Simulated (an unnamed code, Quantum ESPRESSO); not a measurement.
# ZrS2 (001), 1T: biaxial strain and the free axis

A thin film takes the in-plane lattice of its substrate and is free along the normal. How do the free axis and the stress follow the misfit? The strained cell has c along the film normal; unstrained it is a = 3.6335 Å, b = 3.6335 Å, c = 5.7181 Å, α = 90.00°, β = 90.00°, γ = 120.00°, with 3 atoms.

Calculated with Quantum ESPRESSO 7.5, PBE-D3(BJ), GBRV 1.5 ultrasoft potentials, cutoff 680 eV, Fermi–Dirac smearing 0.02 eV, k-mesh 9×9×5, no spin polarisation, no spin-orbit coupling.

Relaxed positions at 0 %:

```
atom       x       y       z
  Zr  0.0000  0.0000  0.0000
   S  0.6667  0.3333  0.7446
   S  0.3333  0.6667  0.2554
```

| ε∥ (%) | a (Å) | c (Å) | ε⊥ (%) | σ (GPa, tension positive) |
| --- | --- | --- | --- | --- |
| −3 | 3.5245 | 5.7760 | 1.013 | −5.42 |
| −1 | 3.5972 | 5.7384 | 0.355 | −1.69 |
| 0 | 3.6335 | 5.7181 | 0.000 | −0.01 |
| 1 | 3.6698 | 5.6943 | −0.416 | 1.52 |
| 2 | 3.7062 | 5.6701 | −0.839 | 2.96 |
| 3 | 3.7425 | 5.6437 | −1.300 | 4.29 |

**Question.** Fit both responses and give the free strain and the stress at −2 %, a row left out above.

Least squares with y = y0 + y1 ε + y2 ε² (ε in %) gives ε⊥ = −0.010 + (−0.3854) ε + (−0.0149) ε² and σ = −0.02 + (1.616) ε + (−0.061) ε² GPa. The linear terms put the ratio of free to applied strain at −0.385 and the biaxial modulus at 162 GPa.

At −2 % the free strain comes out as 0.701 %. The run itself gives 0.700 %, so the estimate misses by 0.001 %; the fitted rows themselves lie up to 0.010 % off the law.

The stress comes out as −3.50 GPa. The run itself gives −3.49 GPa, so the estimate misses by 0.01 GPa, a rounding's worth.

With c as the unique axis, zero normal stress gives ε⊥/ε∥ = −2C13/C33 for relaxed atoms, so 2C13/C33 is about 0.39.

The negative ε² term means that the crystal stiffens in compression and softens in tension.

The same fit over all rows at other levels or in other programs gives the strain ratio = −0.388 with PBE-D3(BJ) (unnamed code).

Wall times in the study that this comes from, which may hold more runs than are used here (PBE-D3(BJ), ZrS2, 3 atoms, k-mesh 9×9×5), on shared hosts:

| program | run | cutoff | hardware | runs | wall time |
| --- | --- | --- | --- | --- | --- |
| unnamed code | cell relaxation | 600 eV | 8 threads of Arm Neoverse N1 | 1 | 9.1 s |
| unnamed code | cell relaxation and bands | 600 eV | 8 threads of Arm Neoverse N1 | 7 | 6.3 to 12 s each |

[Logs are printed without paths, hosts, clocks, repeated set-up lines and the standing remarks that a program may print on its own settings, such as how far it seeks lower states.]
